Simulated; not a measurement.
Entries from a set of simulations; values are calculated unless marked as measured.

```cif
data_srsiag
_symmetry_space_group_name_H-M 'P-6m2'
_symmetry_Int_Tables_number 187
_cell_length_a 4.4378
_cell_length_b 4.4378
_cell_length_c 4.4447
_cell_angle_alpha 90.000
_cell_angle_beta 90.000
_cell_angle_gamma 120.000
_cell_volume 75.81
loop_
_atom_site_label
_atom_site_type_symbol
_atom_site_symmetry_multiplicity
_atom_site_Wyckoff_symbol
_atom_site_fract_x
_atom_site_fract_y
_atom_site_fract_z
_atom_site_occupancy
Sr1 Sr 1 a 0.00000 0.00000 0.00000 1
Si1 Si 1 d 0.33333 0.66667 0.50000 1
Ag1 Ag 1 f 0.66667 0.33333 0.50000 1
_calc_subject 'Phonon-limited resistivity of SrSiAg in the AlB2 type'
_calc_method 'DFT PBE, scalar-relativistic, plane waves, PAW; PAW set soft_1'
_calc_program 'unnamed code'
_calc_settings_of_one_run 'cutoff 420 eV, 9×9×6 k-mesh, Methfessel-Paxton occupations, smearing width 0.2 eV, 12×12×12 scattering mesh, 3×3×2 q-mesh, PAW set soft 1'
_calc_cost '9 runs, 38 min in all on 4 threads of Arm Neoverse V1, shared host (the runs of this entry)'
_calc_notes 'The structure was built from a prototype and need not be the compound’s stable phase. The program’s warnings: eigensolver not converged. The resistivity is not converged: the component that moves most changes by 26 % between the two finest meshes at 300 K. The structure is a hand-built model. At 800 K the mean free path from ρℓ/ρ falls to about 0.79 nm in the direction where it is shortest, a few atomic spacings, where real metals begin to saturate below the Boltzmann values. In the run quoted no mode is imaginary at the wavevectors of the 3×3×2 mesh; wavevectors off that mesh are interpolated. Only scattering by harmonic phonons counts; impurities, grain boundaries and thermal expansion are left out. The structure was built by hand as an ordered model, and its stability against other phases was not tested.'
_calc_run 'PBE, q 3×3×2, k 9×9×6, scattering 12×12×12'
_calc_coupling_constant_lambda '0.620'
_calc_log_mean_phonon_energy_omega_log '11.0 meV'
_calc_states_at_the_fermi_level '1.22 states/eV/spin/cell'
_calc_resistivity_at_300_k '24.6, 24.6, 71.1 μΩ cm (xx, yy, zz)'
_calc_drude_plasma_energy '4.66, 4.66, 4.01 eV (xx, yy, zz)'
_calc_resistivity_times_mean_free_path '16.6, 16.6, 14.3 × 10⁻¹⁶ Ω m² (xx, yy, zz)'
_calc_hall_coefficient_at_300_k '31, 31, 78 (field along x, y, z) × 10⁻¹¹ m³/C'
_calc_change_between_its_two_finest_scattering_meshes 'λ 7 %, resistivity at 300 K 26 %'
_calc_time_of_that_run '17 min'
```

[Logs are printed without paths, hosts, clocks, repeated set-up lines and the standing remarks that a program may print on its own settings, such as how far it seeks lower states.]

[Hosts, paths, dates, database ids (printed as entryN), source tags and the programs' standing remarks are cut or masked in the printed files.]
